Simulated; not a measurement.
# Pd/BeO/Pd: conductance against the thickness of the layer, part 3 of 6

How fast does the current through Pd/BeO/Pd fall with each added layer? Both electrodes are Pd fcc(111); the barrier is BeO wurtzite(0001) (whole bilayers). In the first transport cell, after relaxation, the nearest pair of electrode and barrier is Pd–O at 2.79 Å, at a slant, too long for a bond, at the lower face and Pd–O at 2.75 Å, along the normal, at the upper one. A gap without bonds adds to the barrier. All share a net of side 2.748 Å, which strains the lower electrode by -1.4 % and the barrier by +1.4 %, against typed lattice constants near PBE's. The first steps treat the bulk electrodes alone.

PBE DFT, plane waves, PAW files (the session's first sound run).

So far. Step 3 (Relaxing the interfaces): The largest force component on a free atom ends at 0.0087 eV/Å. At one or more of this run's solves the program warned of density in the dipole ramp over its bound, where dipole, forces and levels can be off.

### Step 4. The open system: T(E)

This step: PBE DFT, plane waves, PAW files; ballistic transmission by layer matching between semi-infinite leads.

System of this step: Pd/BeO/Pd. The cell holds 24 atoms: 16 Pd, 4 O and 4 Be. Its edges and angles: a = 2.748 Å, b = 2.748 Å, c = 57.947 Å, α = 90.0°, β = 90.0°, γ = 120.0°. Regions: left electrode, 8 atoms (8 Pd); barrier, 8 atoms (4 O and 4 Be); right electrode, 8 atoms (8 Pd). Vacuum lies along c.

The relaxed core is set between ideal electrode layers (this cell holds 8 atomic planes between the electrodes; where that differs from the relaxed slab, whole periods were copied in or cut out without a new relaxation), which the solver continues as semi-infinite leads. A wide energy window on a coarse mesh (18×18) shows where the Fermi level lies against the barrier's bands; the projected density of states shows how far the metals' states reach in.

input.yaml reads:

```yaml
crystal:
  lattice:
    - [2.748, 0.0, 0.0]
    - [-1.374, 2.3798378096, 0.0]
    - [0.0, 0.0, 57.9467606215]
  atoms:
    - { symbol: Pd, position: [0.66666667, 0.33333333, 0.1208005404] }
    - { symbol: Pd, position: [0.0, 0.0, 0.1606510491] }
    - { symbol: Pd, position: [0.33333333, 0.66666667, 0.2005015578] }
    - { symbol: Pd, position: [0.66666667, 0.33333333, 0.2403520664] }
    - { symbol: Pd, position: [0.0, 0.0, 0.2802025751] }
    - { symbol: Pd, position: [0.33333333, 0.66666667, 0.3200530837] }
    - { symbol: Pd, position: [0.66666667, 0.33333333, 0.3599035924] }
    - { symbol: Pd, position: [0.0, 0.0, 0.3994402835] }
    - { symbol: O, position: [0.33333333, 0.66666667, 0.4389696703] }
    - { symbol: Be, position: [0.66666667, 0.33333333, 0.4458443202] }
    - { symbol: O, position: [0.66666667, 0.33333333, 0.4765660867] }
    - { symbol: Be, position: [0.33333333, 0.66666667, 0.4838677677] }
    - { symbol: O, position: [0.33333333, 0.66666667, 0.5144030636] }
    - { symbol: Be, position: [0.66666667, 0.33333333, 0.5217353848] }
    - { symbol: O, position: [0.66666667, 0.33333333, 0.5523630781] }
    - { symbol: Be, position: [0.33333333, 0.66666667, 0.5601735013] }
    - { symbol: Pd, position: [0.66666667, 0.33333333, 0.5998164162] }
    - { symbol: Pd, position: [0.0, 0.0, 0.6400964076] }
    - { symbol: Pd, position: [0.33333333, 0.66666667, 0.6799469163] }
    - { symbol: Pd, position: [0.66666667, 0.33333333, 0.7197974249] }
    - { symbol: Pd, position: [0.0, 0.0, 0.7596479336] }
    - { symbol: Pd, position: [0.33333333, 0.66666667, 0.7994984422] }
    - { symbol: Pd, position: [0.66666667, 0.33333333, 0.8393489509] }
    - { symbol: Pd, position: [0.0, 0.0, 0.8791994596] }
kpoints:
  mp_grid: { grid: [12, 12, 1] }
scf:
  occupations: { method: fermi_dirac, width: 0.1 }
  max_iter: 150
hamiltonian:
  xc: pbe
output:
  transmission:
    kmesh: [18, 18]
    e_range: [-2, 3]
    de: 0.1
    leads: [[3, 4], [20, 21]]
  dos: { projected: true, e_range: [-6, 5], de: 0.05 }
  write_potential: true
  write_density: true
  volumetric_format: npy
  elf: true
```

Command:

```sh
dft run input.yaml --threads 4 --pin off --max-ram 10240MiB --backend cpu --events-out ev --progress --plain --runs-dir out
```

Numbers of over 12 decimals in the logs are rounded to 6 here.

Output:

```text
[...]
Crystal: 24 atoms, lattice volume = 378.960 Å³
Basis set: ecut = 420 eV, 7411 PW (Γ)
Bands: 192, of which v1, the nominal top of the filled ones, is band 160 counted from 1 (159 counted from 0)
Symmetry: 6 space group operations
[...]
k-points: 19 of 144 (time reversal used)
[...]
SCF iter   1: F=—  HF=-114219.194944 eV  |F-HF|=—  |Δ(HF+E_count)|=         —  Δρ=7.13e-2  dr2=2.69e3  ethr=1.77e-3  ⟨swp⟩=6.7  Hψ=14530  notcnv=0  defer=144
[...]
SCF iter  17: F=-114215.736594 eV  HF=-114215.736594 eV  |F-HF|=5.76e-8  |Δ(HF+E_count)|=   3.97e-9  Δρ=1.42e-6  dr2=5.99e-8  ethr=3.13e-11  ⟨swp⟩=11.8  Hψ=12316  notcnv=0
SCF 1 converged in 17 iterations: F = -114215.736594 eV  dr2 = 5.99e-8
[...]
transmission: 189 of 1887 steps passed
transmission: 378 of 1887 steps passed
[...]
transmission: 1887 of 1887 steps passed
WARN: The output density's exchange-correlation potential varies sharply where the density is thin. Do not read a vacuum level from v_tot or v_xc, or from such a field of the output density. On a cell that repeats whose density bears no net charge and no dipole along the vacuum's axis use v_es (v_loc + v_h of the components); under efield.dipole_correction with no amplitude use v_es + v_field, which holds any externa [...]
SCF converged after 17 iterations
Free energy (F): -114215.736594 eV
[...]
Internal energy: -114214.692880 eV  (E = F + TS)
E sigma→0 (E₀):  -114215.214737 eV
Entropy (-TS):   -1.043715 eV (-43.488 meV/atom)
Fermi energy:    12.322611 eV
[...]
--- Band table (eV; the first three rows and the last of 19) ---
  k-point 0: bands = [... 156 lower, 11.6003, 11.6003, 11.6439, 11.6439, 11.8676, 11.8676, 11.9041, 11.9177, ... 28 higher]
  k-point 1: bands = [... 156 lower, 11.4000, 11.5026, 11.5605, 11.6049, 11.6483, 11.6822, 11.7728, 11.8727, ... 28 higher]
  k-point 2: bands = [... 156 lower, 11.4097, 11.4175, 11.5919, 11.6060, 11.6486, 11.8775, 11.8939, 11.9262, ... 28 higher]
  k-point 18: bands = [... 156 lower, 12.1147, 12.1204, 12.1217, 12.1260, 17.0735, 18.2393, 18.4971, 18.4991, ... 28 higher]
--- Transmission ---
  basis      : 55 plane waves across, 51 finite elements along
  points     : 37, standing for a mesh of 18 x 18
  energies   : 51 from -2.000000 to 3.000000 eV about the Fermi level, 0.100000 eV apart; the leads are filled to 0.000000 eV, and channels, transmission and decay are at 0.000000 eV
  crystal 0  : Pd1, at the sites [3, 4], period 2.3092 Å, over 16.16 Å; its Hamiltonian steps by up to 8.0 meV
    offset         : up to 0.0000 Å between an atom of the period and one for which it stands
    channels       : 1.234568e0 a spin
    conductance    : none, the energies end too early or step too widely for 300 K: set another output.transmission.e_range or a lower de, or, where they end at an eighth of basis.ecutwfc, a higher one
    slowest decay  : 0.0264 /Å at (0.3333, 0.2778)
[...]
channels       : 1.234568e0 a spin
[...]
slowest decay  : 0.0288 /Å at (0.3333, 0.2778)
  junction   : crystal 0 to crystal 1, 14.38 to 42.17 Å
    transmission   : 1.259687e-3 a spin
[...]
```

It took 2.5 min on 4 threads of Arm Neoverse V1, shared host; peak memory 2.5 GiB; 9.1 min of CPU time.

In the SCF lines HF is the Harris–Foulkes energy and dr2 the Hartree energy of the density residual, in eV; the loop may stop once dr2 is under the threshold and the program's other checks hold. Hψ counts applications of the Hamiltonian.

Numbers from this step:

```yaml
free_energy: -114215.7366 eV
fermi_energy: 12.32 eV
level_to_which_the_leads_are_filled: 0 eV from the Fermi level
transmission_at_the_fermi_level_a_spin_zone_mean: 0.001260
channels_of_the_lower_lead: 1.235
channels_of_the_upper_lead: 1.235
potential_step_in_the_lower_lead: 8 meV
potential_step_in_the_upper_lead: 4.4 meV
```

One spin. The transmission, zone mean by energy, zero at the Fermi level:

```tsv
energy (eV)	transmission, zone mean
-2.00	0.0662
-1.80	0.0217
-1.70	0.0111
-1.50	0.00690
-1.30	0.00472
-1.10	0.00373
-1.00	0.00337
-0.80	0.00313
-0.60	0.00264
-0.40	0.00254
-0.30	0.00245
-0.10	0.00176
0.00	0.00126
0.10	0.00104
0.20	7.7e-4
0.40	5.5e-4
0.60	4.3e-4
0.80	3.3e-4
0.90	2.9e-4
1.10	2.3e-4
1.30	1.7e-4
1.40	1.4e-4
1.60	1.2e-4
1.80	1.0e-4
2.00	8.8e-5
2.10	7.7e-5
2.30	6.4e-5
2.50	5.7e-5
2.70	5.5e-5
2.80	5.4e-5
3.00	5.1e-5
```

One spin. The open channels, zone mean, lower lead = upper lead by energy, zero at the Fermi level:

```tsv
energy (eV)	open channels, zone mean, lower lead = upper lead
-2.00	1.86
-1.80	1.88
-1.70	1.90
-1.50	1.99
-1.30	1.90
-1.10	1.91
-1.00	1.72
-0.80	1.85
-0.60	1.76
-0.40	1.85
-0.30	1.96
-0.10	1.47
0.00	1.23
0.10	0.892
0.20	0.614
0.40	0.485
0.60	0.540
0.80	0.574
0.90	0.574
1.10	0.611
1.30	0.657
1.40	0.676
1.60	0.694
1.80	0.694
2.00	0.731
2.10	0.731
2.30	0.75
2.50	0.787
2.70	0.787
2.80	0.787
3.00	0.787
```

Transmission over k1 and k2. At 0.0000 eV from the Fermi level.

Values in units of 1e-2, 12 rows by 16 columns, each cell a mean:
```
0.0 0.0 0.0 0.0 0.0 0.0 0.0 0.0 0.0 0.0 0.0 0.0 0.0 0.0 0.0 0.0
0.0 0.1 0.0 0.0 0.0 0.0 0.0 0.0 0.0 0.0 0.1 0.0 0.0 0.0 0.0 0.0
0.0 0.0 0.0 0.0 0.0 0.0 0.0 0.0 0.0 0.0 0.0 0.0 0.0 0.0 0.0 0.0
0.0 0.0 0.0 0.0 0.0 0.2 0.3 0.4 0.2 0.0 0.0 0.0 0.0 0.0 0.0 0.0
0.0 0.1 0.0 0.0 0.1 0.4 0.9 1.4 1.2 0.6 0.2 0.0 0.0 0.0 0.1 0.0
0.0 0.0 0.0 0.0 0.0 0.2 0.9 1.7 1.5 1.4 0.6 0.1 0.0 0.0 0.0 0.0
0.0 0.0 0.1 0.0 0.0 0.0 0.3 0.9 1.5 1.5 0.9 0.3 0.0 0.0 0.0 0.1
0.0 0.0 0.0 0.0 0.0 0.0 0.0 0.2 0.5 0.7 0.5 0.2 0.0 0.0 0.0 0.0
0.0 0.0 0.0 0.0 0.0 0.0 0.0 0.0 0.0 0.1 0.1 0.0 0.0 0.0 0.0 0.0
0.0 0.0 0.0 0.0 0.0 0.0 0.0 0.0 0.0 0.0 0.0 0.0 0.0 0.0 0.0 0.1
0.0 0.0 0.0 0.0 0.0 0.0 0.1 0.0 0.0 0.0 0.0 0.0 0.0 0.0 0.0 0.1
0.0 0.0 0.0 0.0 0.0 0.0 0.1 0.0 0.0 0.0 0.1 0.0 0.0 0.0 0.1 0.0
```
Columns: k1 (b1) from -0.5 to 0.444; rows upwards: k2 (b2) from -0.5 to 0.444.

Open channels of the lower lead over k1 and k2. At 0.0000 eV from the Fermi level.

Ten even steps from '0' (0.00) to '9' (3.00):
```
663369633663333333
336633336633360063
336633333663330003
663363333633663003
693333333333396363
363333333333336333
333333333333333333
636333333333333636
366663333333336666
663633333333333363
333333333333333333
333363333333333336
636369333333333339
630036633633336336
330003336633333663
336006333663333663
633333336633696336
363366336363366336
```
Columns: k1 (b1) from -0.5 to 0.444; rows upwards: k2 (b2) from -0.5 to 0.444.

Projected DOS an atom over height of the atomic layer and energy from the Fermi level. Layers: Pd Pd Pd Pd Pd Pd Pd Pd BeO BeO BeO O Be Pd Pd Pd Pd Pd Pd Pd Pd; projections on atoms miss part of the total, and the computed bands can run out at the top of the range; a column is the mean of 2 neighbouring layers, the last of those left over.

Ten even steps from '0' (0.01 states/eV) to '9' (2.66 states/eV), each cell a mean:
```
00000000000
00000000000
00000000000
00000000000
00000000000
00000000000
00000000000
00000000000
00000000000
22230002222
98890039889
76670036668
77760046769
75561046658
88881048889
78772048787
56653136665
65562135555
77771438785
25531314551
00001400000
00002200000
```
Columns: height of the atomic layer (Å) from 8.15 to 51.0 (not evenly spaced); rows upwards: energy from the Fermi level (eV) from -6 to 5.

Electrostatic potential energy in the ca plane at fractional y = 0.333, with atoms of Pd and Be and O within 0.2 Å of it. With pseudopotentials it is smooth inside the atoms' cores, unlike the true potential.

Ten even steps from '0' (-37 eV) to '9' (16 eV), each cell a mean:
```
88999988998522489988899998678986699998668986
99999999997200169999999985226841279985226841
99999999997100059999999984016830169984005730
99999999998200169999999986337852289986236851
78999878999643689988899998789997899998778997
57899756899988899865689999999999889999899998
46898645799999999854689999999999889998999998
57899766899877899866789999999999889999899999
```
Columns run along c (16.0 Å, from fractional 0.28 to 0.56 of the cell; values clipped at the 3rd and 97th percentile), rows up along a (2.7 Å). Atoms in or near the plane, at fractional coordinates: Pd at (0.36, 0.67), Be at (0.45, 0.67), O at (0.48, 0.67), Be at (0.52, 0.67), O at (0.55, 0.67).

Valence density in the ca plane at fractional y = 0.333, with atoms of Pd and Be and O within 0.2 Å of it. It is the smooth field of the valence electrons, not physical close to the nuclei.

Ten steps, logarithmic in the rise over the least value, from '0' (0 e/Å³) to '9' (13 e/Å³), each cell a mean:
```
32111232212577631223210012211245531012211245
21101111113799852112100001112368742001111368
11000111114899852111100000002478852000002468
21101122113799842112100011111367742001111357
33211233212466521233310012211234421012211134
54212455311233211345421123320012210123320012
64322455321122111356521123320001110123320001
54212344311233311245420123320012210123320012
```
Columns run along c (16.0 Å, from fractional 0.28 to 0.56 of the cell), rows up along a (2.7 Å). Atoms in or near the plane, at fractional coordinates: Pd at (0.36, 0.67), Be at (0.45, 0.67), O at (0.48, 0.67), Be at (0.52, 0.67), O at (0.55, 0.67).

ELF in the ca plane at fractional y = 0.333, with atoms of Pd and Be and O within 0.2 Å of it. It is the smooth field of the valence electrons, not physical close to the nuclei.

Ten even steps from '0' (0.01) to '9' (0.82), each cell a mean:
```
22222224565322222111355214899830255314899841
12222235556422222100110028978951010028978951
12222235435422222100000039956951000029956951
12222225656422222100121027989950121027989951
22332223554222232111466413799731366413799831
23443222222222344212588621245312588620245322
23453222222222454212688620012112688620012112
23443222332222344211588621366411588621366522
```
Columns run along c (16.0 Å, from fractional 0.30 to 0.58 of the cell), rows up along a (2.7 Å). Atoms in or near the plane, at fractional coordinates: Pd at (0.36, 0.67), Be at (0.45, 0.67), O at (0.48, 0.67), Be at (0.52, 0.67), O at (0.55, 0.67).

At the Fermi level the transmission is 0.0013, as a zone mean for one spin on this coarse mesh. At the Fermi level the layers of this cell's barrier hold from 0.0023 to 0.085 states an eV and atom. In the worse lead the potential repeats within 8 meV, which the program lets pass.

(Continued in part 4 of 6.)

[Logs are printed without paths, hosts, clocks, repeated set-up lines and the standing remarks that a program may print on its own settings, such as how far it seeks lower states.]

[Hosts, paths, dates, database ids (printed as entryN), source tags and the programs' standing remarks are cut or masked in the printed files.]
